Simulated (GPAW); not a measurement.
## O K-edge XANES of SnO2 (Pnnm)

How does the O K edge of SnO2 (Pnnm) move when the bonds are compressed or stretched?

Method: X-ray absorption from dipole matrix elements to empty bands, plane-wave PAW LDA, in GPAW 26.7.0.

## Step 1: Starting point

Symmetry: Pnnm, No. 58, orthorhombic system. The conventional cell has a = 4.788 Å, b = 4.867 Å, c = 3.241 Å, α = 90.00°, β = 90.00°, γ = 90.00°. Sn has 6 O at 2.09 to 2.10 Å nearest. O has 3 Sn at 2.09 to 2.10 Å nearest. Farther neighbours and most contacts between anions are not listed.

Coordinates:

```cif
data_structure
_symmetry_space_group_name_H-M 'Pnnm'
_symmetry_Int_Tables_number 58
_cell_length_a 4.7880
_cell_length_b 4.8666
_cell_length_c 3.2409
_cell_angle_alpha 90.000
_cell_angle_beta 90.000
_cell_angle_gamma 90.000
_cell_volume 75.52
loop_
_atom_site_label
_atom_site_type_symbol
_atom_site_symmetry_multiplicity
_atom_site_Wyckoff_symbol
_atom_site_fract_x
_atom_site_fract_y
_atom_site_fract_z
_atom_site_occupancy
Sn1 Sn 2 a 0.00000 0.00000 0.00000 1
O1 O 4 g 0.70815 0.67896 0.00000 1
```

## Step 2: The field without a hole

The ground state comes first: it tells whether the system has a gap, which decides how the excited electron is treated.

scf.py

```python
import numpy as np
from ase import Atoms
from ase.parallel import parprint, paropen
from gpaw import GPAW, PW, FermiDirac, Mixer, MixerDif, setup_paths
from gpaw.test import gen
setup_paths.insert(0, '.')
gen('O', name='nch1s', xcname='LDA', corehole=(1, 0, 0), write_xml=True)
from gpaw.mpi import world
world.barrier()

atoms = Atoms('Sn2O4',
    cell=[[4.788004, 0, 0],
     [0, 4.866582, 0],
     [0, 0, 3.240898]],
    scaled_positions=[[0, 0, 0],
     [0.5, 0.5, 0.5],
     [0.708145, 0.678958, 0],
     [0.208145, 0.821042, 0.5],
     [0.791855, 0.178958, 0.5],
     [0.291855, 0.321042, 0]],
    pbc=True)
atoms.calc = calc = GPAW(legacy_gpaw=True, mode=PW(500, force_complex_dtype=True), xc='LDA', setups={2: 'nch1s'},
    kpts={'size': (5, 5, 8), 'gamma': True}, occupations=FermiDirac(0.05),
    charge=0, mixer=Mixer(0.1, 5, 50), maxiter=150,
    convergence={'density': 0.0001, 'eigenstates': 1e-6}, txt='scf.txt')
energy = atoms.get_potential_energy() + calc.get_reference_energy()
ef = calc.get_fermi_level()
out = dict(energy=energy, fermi=ef, forces=atoms.get_forces().tolist())
parprint(f'all-electron energy {energy:.4f} eV, Fermi level {ef:.4f} eV')
ev = np.array([[calc.get_eigenvalues(k, s) for k in range(len(calc.get_ibz_k_points()))] for s in range(calc.get_number_of_spins())])
out['homo'], out['lumo'], out['counts'] = ev[ev < ef].max(), ev[ev > ef].min(), sorted(set((ev < ef).sum((0, 2)).tolist()))
out['filled'] = (ev[:, 0] < ef).sum(1).tolist()
import json
with paropen('out.json', 'w') as f:
    json.dump(out, f)
```

Run with:

```bash
> OMP_NUM_THREADS=1 mpirun -n 4 gpaw python scf.py
```

Numbers of over 12 decimals in the logs are rounded to 6 here.

The log of the run:

```text
Input parameters:
  convergence: {density: 0.0001,
                eigenstates: 1e-06}
  kpts: {gamma: True,
         size: (5, 5, 8)}
  maxiter: 150
  mixer: {backend: pulay,
          beta: 0.1,
          method: separate,
          nmaxold: 5,
          weight: 50}
  mode: {ecut: 500.0,
         force_complex_dtype: True,
         name: pw}
  occupations: {fixmagmom: False,
                name: fermi-dirac,
                width: 0.05}
  setups: {2: nch1s}

Initialize ...

[... PAW data sets ...]

Reference energy: -343842.805895  # eV

Spin-paired calculation

[... convergence settings ...]
Symmetries present (total): 2
  [... symmetry matrices ...]

200 k-points: 5 x 5 x 8 Monkhorst-Pack grid + [0.000000,0.000000,1/16]
65 k-points in the irreducible part of the Brillouin zone
       k-points in crystal coordinates                weights
   0:     0.00000000    0.00000000    0.00000000          1/200
   1:     0.00000000    0.00000000    0.12500000          2/200
   2:     0.00000000    0.00000000    0.25000000          2/200
   3:     0.00000000    0.00000000    0.37500000          2/200
   4:     0.00000000    0.00000000    0.50000000          1/200
   5:     0.00000000    0.20000000    0.00000000          2/200
   6:     0.00000000    0.20000000    0.12500000          4/200
   7:     0.00000000    0.20000000    0.25000000          4/200
   8:     0.00000000    0.20000000    0.37500000          4/200
   9:     0.00000000    0.20000000    0.50000000          2/200
          ...
  64:     0.40000000    0.40000000    0.50000000          2/200

Wave functions: Plane wave expansion
  Cutoff energy: 500.000 eV
  Number of coefficients (min, max): 1899, 1934
  Pulay-stress correction: 0.000000 eV/Ang^3 (de/decut=0.000000)
  Using FFTW library
  Wavefunction extrapolation:
    Improved wavefunction reuse through dual PAW basis

Occupation numbers: Fermi-Dirac:
  width: 0.0500  # eV

Eigensolver
   Davidson(niter=2)

Densities:
  Coarse grid: 25*27*18 grid
  Fine grid: 50*54*36 grid
  Total Charge: 0.000000

Density mixing:
  Method: separate
  Backend: pulay
  Linear mixing parameter: 0.1
  old densities: 5
  Width of damping distribution: 1.1
  Damping of long wavelength oscillations: 50

[... Hamiltonian set-up ...]
Number of atoms: 6
Number of atomic orbitals: 34
Number of bands in calculation: 34
Number of valence electrons: 52
Bands to converge: occupied

... initialized

Initializing position-dependent things.

Density initialized from atomic densities
Creating initial wave functions:
  34 bands from LCAO basis set

Positions:
   0 Sn     0.000000    0.000000    0.000000    ( 0.0000,  0.0000,  0.0000)
   1 Sn     2.394002    2.433291    1.620449    ( 0.0000,  0.0000,  0.0000)
   2 O      3.390601    3.304205    0.000000    ( 0.0000,  0.0000,  0.0000)
   3 O      0.996599    3.995668    1.620449    ( 0.0000,  0.0000,  0.0000)
   4 O      3.791405    0.870914    1.620449    ( 0.0000,  0.0000,  0.0000)
   5 O      1.397403    1.562377    0.000000    ( 0.0000,  0.0000,  0.0000)

Unit cell:
           periodic     x           y           z      points  spacing
  1. axis:    yes    4.788004    0.000000    0.000000    25     0.1915
  2. axis:    yes    0.000000    4.866582    0.000000    27     0.1802
  3. axis:    yes    0.000000    0.000000    3.240898    18     0.1800

  Lengths:   4.788004   4.866582   3.240898
  Angles:   90.000000  90.000000  90.000000

Effective grid spacing dv^(1/3) = 0.1839

iter:   1   -47.199080
iter:   2   -44.615133   -0.67  -0.91
iter:   3   -42.114635   -0.52  -1.02
iter:   4   -42.151870   -1.46  -1.40
iter:   5   -41.983953   -2.28  -1.74
iter:   6   -41.985615   -3.65  -2.68
iter:   7   -41.984519c  -4.36  -2.62
iter:   8   -41.983573c  -4.14  -2.85
iter:   9   -41.983560c  -5.73  -3.69
iter:  10   -41.983563c  -5.98  -3.72
iter:  11   -41.983551c  -5.93  -3.86
iter:  12   -41.983549c  -7.25c -4.11c

Converged after 12 iterations.

Dipole moment: (0.000000, 0.000000, -0.000000) |e|*Ang

Energy contributions relative to reference atoms: (reference = -343842.805895)

Kinetic:        +36.313878
Potential:      -31.007219
External:        +0.000000
XC:             -46.740195
Entropy (-ST):   -0.000016
Local:           -0.550005
SIC:             +0.000000
--------------------------
Free energy:    -41.983557
Extrapolated:   -41.983549

Showing only first 2 kpts
 Kpt  Band  Eigenvalues  Occupancy
  0    24      4.35972    2.00000
  0    25      4.98777    1.99878
  0    26      5.67069    0.00382
  0    27     10.52690    0.00000

  1    24      4.39842    2.00000
  1    25      4.93080    1.99961
  1    26      6.64928    0.00000
  1    27     10.81625    0.00000

Fermi level: 5.35781

Gap: 0.683 eV
Transition (v -> c):
  (s=0, k=0, n=25, [0.00, 0.00, 0.00]) -> (s=0, k=0, n=26, [0.00, 0.00, 0.00])
No difference between direct/indirect transitions

Forces in eV/Ang:
  0 Sn    0.00000    0.00000    0.00000
  1 Sn   -0.00000   -0.00000    0.00000
  2 O    -0.20348   -0.04964    0.00000
  3 O    -0.23342    0.04529    0.00000
  4 O     0.23342   -0.04529    0.00000
  5 O     0.20348    0.04964    0.00000
Scalar-relativistic atomic LDA calculation for O (Oxygen, Z=8)
Core hole in 1s state (1s occupation: 2.0)
300 radial gridpoints.
|------------------------------------------------|
|------------------------------------------------|
[... the atom generator's iteration count ...]

Energy contributions:
-------------------------
Kinetic:      +74.266897
XC:            -7.772280
Potential:   -141.018865
-------------------------
Total:        -74.524248

state      eigenvalue         ekin         rmax
-----------------------------------------------
1s^2.0 :   -18.772897    28.821965        0.130
2s^2.0 :    -0.872866     3.204810        0.874
2p^4.0 :    -0.337925     2.553337        0.813
-----------------------------------------------
(units: Bohr and Hartree)

Generating PAW setup
Kinetic energy of the core from tauc = 57.689706
Cutoffs:
rc(s)=1.300
rc(p)=1.130
rc(d)=1.170
rc(vbar)=1.300
rc(comp)=1.260
rc(nct)=1.300

Kinetic energy of the core states: 57.643930
Charge: 0.0
Core electrons: 2.0
Valence electrons: 6.0
Pseudo-core charge: 0.000776
Shape function alpha=6.299
Pseudo-electron charge 5.666261
state    eigenvalue         norm
--------------------------------
2s(2) :    -0.872866     1.079797
*s    :     0.127134
2p(4) :    -0.337925     0.876472
*p    :     0.662075
*d    :     0.000000
--------------------------------

Diagonalizing with gridspacing h=0.050

state   all-electron     PAW
-------------------------------
2s:      -0.872866    -0.873954
2p:      -0.337925    -0.341740
*d:                    0.050276
*f:                    0.077289
-------------------------------
all-electron energy -343884.7894 eV, Fermi level 5.3578 eV
```

Run time: 20 s. Hardware: 4 MPI ranks of Arm Neoverse V2, shared host; peak memory 0.21 GiB.

The mesh shows a gap of 0.68 eV, so the hole is first treated in a charged cell, without the excited electron.

## Step 3: Supercell without a hole, the energy reference

The photon energy needs a difference of total energies, so the cell and mesh of the coming hole run are first run without a hole.

Edit scf.py of step 2 so:

```diff
@@ -10,15 +10,21 @@
 
-atoms = Atoms('Sn2O4',
-    cell=[[4.788004, 0, 0],
-     [0, 4.866582, 0],
-     [0, 0, 3.240898]],
+atoms = Atoms('Sn4O8',
+    cell=[[-4.788004, 0, -3.240898],
+     [4.788004, 0, -3.240898],
+     [0, -4.866582, -3.240898]],
     scaled_positions=[[0, 0, 0],
-     [0.5, 0.5, 0.5],
-     [0.708145, 0.678958, 0],
-     [0.208145, 0.821042, 0.5],
-     [0.791855, 0.178958, 0.5],
-     [0.291855, 0.321042, 0]],
+     [0.5, 0.5, 0],
+     [0.75, 0.25, 0.5],
+     [0.25, 0.75, 0.5],
+     [0.9854065, 0.6935515, 0.321042],
+     [0.4854065, 0.1935515, 0.321042],
+     [0.0564485, 0.2645935, 0.178958],
+     [0.5564485, 0.7645935, 0.178958],
+     [0.4435515, 0.2354065, 0.821042],
+     [0.9435515, 0.7354065, 0.821042],
+     [0.0145935, 0.3064485, 0.678958],
+     [0.5145935, 0.8064485, 0.678958]],
     pbc=True)
-atoms.calc = calc = GPAW(legacy_gpaw=True, mode=PW(500, force_complex_dtype=True), xc='LDA', setups={2: 'nch1s'},
-    kpts={'size': (5, 5, 8), 'gamma': True}, occupations=FermiDirac(0.05),
+atoms.calc = calc = GPAW(legacy_gpaw=True, mode=PW(500, force_complex_dtype=True), xc='LDA', setups={4: 'nch1s'},
+    kpts={'size': (4, 4, 4), 'gamma': True}, occupations=FermiDirac(0.02),
     charge=0, mixer=Mixer(0.1, 5, 50), maxiter=150,
```

The log of the run:

```text
Input parameters:
  convergence: {density: 0.0001,
                eigenstates: 1e-06}
  kpts: {gamma: True,
         size: (4, 4, 4)}
  maxiter: 150
  mixer: {backend: pulay,
          beta: 0.1,
          method: separate,
          nmaxold: 5,
          weight: 50}
  mode: {ecut: 500.0,
         force_complex_dtype: True,
         name: pw}
  occupations: {fixmagmom: False,
                name: fermi-dirac,
[...]
<dir> UserWarning: Initial realspace grid (30,30,32) inconsistent with symmetries.
  warnings.warn(
<dir> UserWarning: Initial realspace grid (30,30,32) inconsistent with symmetries.
  warnings.warn(
<dir> UserWarning: Using symmetrized grid: (32,32,32).

  warnings.warn('Using symmetrized grid: ({},{},{}).\n'.format(*N_c))
<dir> UserWarning: Using symmetrized grid: (32,32,32).

  warnings.warn('Using symmetrized grid: ({},{},{}).\n'.format(*N_c))
all-electron energy -687769.5797 eV, Fermi level 5.3290 eV
[key lines of the parts left out:]
Converged after 12 iterations.
Dipole moment: (0.000011, -0.000002, 0.000000) |e|*Ang
Free energy:    -83.967861
Fermi level: 5.32900
```

Run time: 33 s. Hardware: 4 MPI ranks; peak memory 0.29 GiB.

Reference energy: -687769.580 eV with the cores included.

[end of part 1 of 4]

[Banner, clock and machine lines of the logs are left out without a mark of their own.]

[Logs are printed without paths, hosts, clocks, repeated set-up lines and the standing remarks that a program may print on its own settings, such as how far it seeks lower states.]

[Hosts, paths, dates, database ids (printed as entryN), source tags and the programs' standing remarks are cut or masked in the printed files.]

[Lists of maxima count a maximum above −3 eV only where it reaches 4 % of the highest in the window and stands out from its surroundings by 2 % of it (1.5 % where it reaches 55 %); shoulders and weaker maxima are passed over, and of the rest the first, up to two pre-edge ones and the few strongest are named.]
